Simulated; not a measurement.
# Quasiparticle gap of GaP (zincblende (110) film, 3 layers), part 2 of 2

How far does one-shot GW move the LDA gap of GaP (zincblende (110) film, 3 layers)?

LDA, then G0W0 on it, plane waves, PAW. Known limits of the many-body steps: finite bands, screening cutoff and k mesh; no spin-orbit coupling in G0W0; d shells not analysed.

So far. Step 2 (Bands along the symmetry lines): Over mesh and path the gap is 0.289 eV, from k = Γ to k = (0.500, 0.000, 0.000). The least direct gap found is 0.633 eV, at k = (0.500, 0.000, 0.000). The program's warnings for this run: xc potential rough in thin density. Step 3 (The quasiparticle correction): Over all 12 irreducible mesh points the G0W0 gap is 1.138 eV, from k = Γ to k = (-0.500, 0.000, 0.000). The LDA gap of this run on the mesh is 0.289 eV.

## 4. Spin-orbit coupling in LDA

This run has two-component orbitals with spin-orbit coupling.

This step: DFT, LDA with spin-orbit coupling, plane waves, PAW.

Contents of input.yaml:

```yaml
crystal:
  lattice:
    - [3.8540855109, 0.0, 0.0]
    - [0.0, 5.4505, 0.0]
    - [0.0, 0.0, 31.6]
  atoms:
    - { symbol: Ga, position: [0.0, 0.0376950748, 0.4510098201] }
    - { symbol: P, position: [0.5, 0.2501788372, 0.433708697] }
    - { symbol: Ga, position: [0.5, 0.4601960473, 0.5] }
    - { symbol: P, position: [0.0, 0.7140561288, 0.5] }
    - { symbol: Ga, position: [0.0, 0.0376950748, 0.5489901799] }
    - { symbol: P, position: [0.5, 0.2501788372, 0.566291303] }
  periodic: [true, true, false]
kpoints:
  mp_grid: { grid: [6, 4, 1] }
  band_path:
    path: [[0.0, 0.0, 0.0], [0.5, 0.0, 0.0], [0.5, 0.5, 0.0], [0.0, 0.5, 0.0]]
    npoints: 1
hamiltonian:
  xc: lda
scf:
  occupations: { method: fermi_dirac, width: 0.02 }
  n_extra_bands: 12
magnetization:
  noncollinear: true
  spin_orbit: true
output:
  eigenvalues: true
```

Launch:

```
dft run input.yaml --threads 3 --pin off --max-ram 64512MiB --backend cuda --events-out ev --progress --plain --runs-dir out --devices 1 --max-vram 24GiB  # rebuilt from the run's record
```

Numbers of over 12 decimals in the logs are rounded to 6 here.

Output:

```text
[...]
GPUs: using 1 of 1 available (devices: 1).
[...]
non-collinear run that drives no moment, with spin-orbit: no starting moment large enough to seed its density (crystal.atoms[].spin), no starting occupations that ask for one, no magnetisation constraint and no magnetic field, so the semilocal B_xc is pinned to zero
[...]
GPU FFT provider: cuFFT
GPU libraries: cuBLAS 13.8.2, cuFFT 12.4.0, cuSOLVER 12.3.4
Crystal: 6 atoms, lattice volume = 663.812 Å³
Basis set: ecut = 420 eV, 12991 PW (Γ)
Bands: 66, of which v1, the nominal top of the filled ones, is band 54 counted from 1 (53 counted from 0)
Symmetry: 4 space group operations + 4 with time reversal
[...]
k-points: 12 of 24 (time reversal used)
Projection manifold: j_resolved (fully-relativistic pseudo-atomic orbitals)
[...]
GPU buffer pool allocated for 233280 grid points (all kernels)
[...]
SCF iter   1: F=—  HF=-13300.116969 eV  |F-HF|=—  |Δ(HF+E_count)|=         —  Δρ=1.92e-2  dr2=4.05e0  dr2_m=0.00e0 (ungated)  ethr=3.10e-3  |M|=0.00e0 ∫|m|=0.00e0 μB  |m|>n=0.0e0 m-floor=0.0e0 τ_xc=0.0e0  β_m=0.30  ⟨swp⟩=9.8  Hψ=4927  notcnv=0  defer=6
[...]
spin=Noncollinear: Resta preconditioning applied to the charge; magnetization (m_x, m_y, m_z) channels mix plain (no charge-response kernel on spin).
SCF iter   2: F=—  HF=-13299.056185 eV  |F-HF|=—  |Δ(HF+E_count)|=    1.06e0  Δρ=1.13e-2  dr2=1.08e0  dr2_m=0.00e0 (ungated)  ethr=3.10e-3  |M|=0.00e0 ∫|m|=0.00e0 μB  |m|>n=0.0e0 m-floor=0.0e0 τ_xc=0.0e0  β_m=0.44  ⟨swp⟩=3.0  Hψ=1244  notcnv=0  defer=78
[...]
SCF iter   9: F=-13298.743868 eV  HF=-13298.743868 eV  |F-HF|=3.51e-8  |Δ(HF+E_count)|=   1.03e-7  Δρ=3.36e-6  dr2=5.57e-8  dr2_m=0.00e0 (ungated)  ethr=1.85e-10  |M|=0.00e0 ∫|m|=0.00e0 μB  |m|>n=0.0e0 m-floor=0.0e0 τ_xc=0.0e0  ⟨swp⟩=17.8  Hψ=4176  notcnv=0
SCF 1 converged in 9 iterations: F = -13298.743868 eV  dr2 = 5.57e-8
[...]
concurrent solve slots: 2 of 3 are kept, ahead of what memory takes: no pass of the eigensolver takes more rounds on 2
[...]
SCF converged after 9 iterations
Magnetization: |M| = 0.0000 μB,  M = (+0.0000, +0.0000, +0.0000) μB
Absolute magnetization: 0.0000 μB (∫|m|)
  site 0: m = (+0.0000, +0.0000, +0.0000) μB, |m| = 0.0000 μB  (R = 0.95 Å)
  site 1: m = (+0.0000, +0.0000, +0.0000) μB, |m| = 0.0000 μB  (R = 0.95 Å)
  site 2: m = (+0.0000, +0.0000, +0.0000) μB, |m| = 0.0000 μB  (R = 0.98 Å)
  site 3: m = (+0.0000, +0.0000, +0.0000) μB, |m| = 0.0000 μB  (R = 0.97 Å)
  site 4: m = (+0.0000, +0.0000, +0.0000) μB, |m| = 0.0000 μB  (R = 0.95 Å)
  site 5: m = (+0.0000, +0.0000, +0.0000) μB, |m| = 0.0000 μB  (R = 0.95 Å)
Free energy (F): -13298.743868 eV
[...]
Internal energy: -13298.743849 eV  (E = F + TS)
E sigma→0 (E₀):  -13298.743858 eV
Entropy (-TS):   -0.000020 eV (-0.003 meV/atom)
Fermi energy:    -5.492109 eV
[...]
--- Band table (eV; the first three rows and the last of 12) ---
[... rows of the band table ...]
```

Run time: 4.4 s. Hardware: 1 × NVIDIA H100 80GB HBM3 (shared by 3 runs) with 3 threads of AMD EPYC 7R13 (Zen 3), shared host; peak memory 1.2 GiB; 8.2 s of CPU time.

Numbers from this step:

| Item | Value |
| --- | --- |
| gap | 0.2895 eV |
| valence top at | Γ |
| conduction bottom at | X |
| least direct gap | 0.6333 eV |
| cell height | 31.60 Å |
| thickness between outer atoms | 4.190 Å |
| ionisation potential (top face) | 5.637 eV |
| electron affinity (top face) | 5.347 eV |

Over mesh and listed points the gap is 0.290 eV, from k = Γ to k = (0.500, 0.000, 0.000). The least direct gap found is 0.633 eV, at k = (0.500, 0.000, 0.000). LDA+SOC against LDA: 0.290 − 0.289 = +0.001 eV, with the same mesh, set of files (read in its fully relativistic form for the spin-orbit run) and cutoff, and both edges at the same k points. The spin-orbit run sees mesh and listed points alone, so its gap is an upper bound: the coupling can move an edge off these points, the more so as this crystal has no centre of inversion, and the change over the zone, its sign included where it is small, is not known.

## 5. Side by side

Each gap is the least one over the points named; times are wall times on shared hosts, not benchmarks. A G0W0 time includes the run's own self-consistent start. Runs with listed points see these and the mesh alone, so an edge that moves elsewhere is missed. Symmetry makes (0.500, 0.000, 0.000) and (-0.500, 0.000, 0.000) one point.

```tsv
level	mesh	files, cutoff	bands summed, screening	points	gap (eV)	valence top	conduction bottom	least direct gap (eV)	time
LDA	6×4×1	soft_2 PAW, 420 eV	-	mesh and path	0.289	Γ	(0.500, 0.000, 0.000)	0.633	4.7 s
LDA+SOC	6×4×1	soft_2 PAW, 420 eV	-	mesh and listed points	0.290	Γ	(0.500, 0.000, 0.000)	0.633	4.4 s
G0W0@LDA	6×4×1	soft_2 PAW, 420 eV	727, 60 eV	all 12 irreducible mesh points	1.138	Γ	(-0.500, 0.000, 0.000)	1.614	59 s
```

## 6. Results

* LDA gap over mesh and path: 0.289 eV, from k = Γ to k = (0.500, 0.000, 0.000)
* G0W0@LDA gap over all 12 irreducible mesh points: 1.138 eV, from k = Γ to k = (-0.500, 0.000, 0.000)
* LDA+SOC gap over mesh and listed points: 0.290 eV
* GW settings: 6×4×1 mesh, 700 empty bands, screening to 60 eV
* known limits: finite bands, screening cutoff and k mesh; no spin-orbit coupling in G0W0; d shells not analysed

Over all 12 irreducible mesh points the G0W0 gap is 1.138 eV, from k = Γ to k = (-0.500, 0.000, 0.000). The LDA gap of this run on the mesh is 0.289 eV. The two states that bound the G0W0 gap lie that far apart at the start, so the correction of the gap is 1.138 − 0.289 = +0.849 eV. The valence state moves by −5.913 − (−5.636) = −0.277 eV and the conduction state by −4.775 − (−5.348) = +0.573 eV, on the run's own scale; how far single levels stand from their limit in bands is not shown. Both edges that LDA shows over mesh and path lie at k points where levels were corrected. Levels at other points were not corrected, so a lower G0W0 gap elsewhere in the zone is not ruled out. No second run with other bands and screening cutoff is shown, so the distance to the basis limit is not known. LDA+SOC against LDA: 0.290 − 0.289 = +0.001 eV, with the same mesh, set of files (read in its fully relativistic form for the spin-orbit run) and cutoff, and both edges at the same k points. The spin-orbit run sees mesh and listed points alone, so its gap is an upper bound: the coupling can move an edge off these points, the more so as this crystal has no centre of inversion, and the change over the zone, its sign included where it is small, is not known. What spin-orbit coupling does to the G0W0 levels was not computed, so no sum with the G0W0 gap is formed. The G0W0 runs are scalar-relativistic. One-shot GW is known to converge slowly in bands for compounds with shallow d shells. The cell holds Ga; the filling of the d shell and its place against the gap were not analysed here. No pair of G0W0 runs that differ in the mesh alone is shown (6×4×1 is a supercell whose nearest images lie 22 Å apart), so the error from the mesh is not known here. G0W0 is shown with one set of atomic data (soft_2 PAW), so the error from the files is not known here.

[Paths, hosts, dates, memory and timing lines, banners, echoed tables and standing remarks are left out of the program output.]

[Logs are printed without paths, hosts, clocks, repeated set-up lines and the standing remarks that a program may print on its own settings, such as how far it seeks lower states.]

[Runs of the session that timed out or met a known fault of the program may be left out.]

[Cells called generated may have been cut or substituted from an entry of the Crystallography Open Database or the Materials Project.]

[Hosts, paths, dates, database ids (printed as entryN), source tags and the programs' standing remarks are cut or masked in the printed files.]
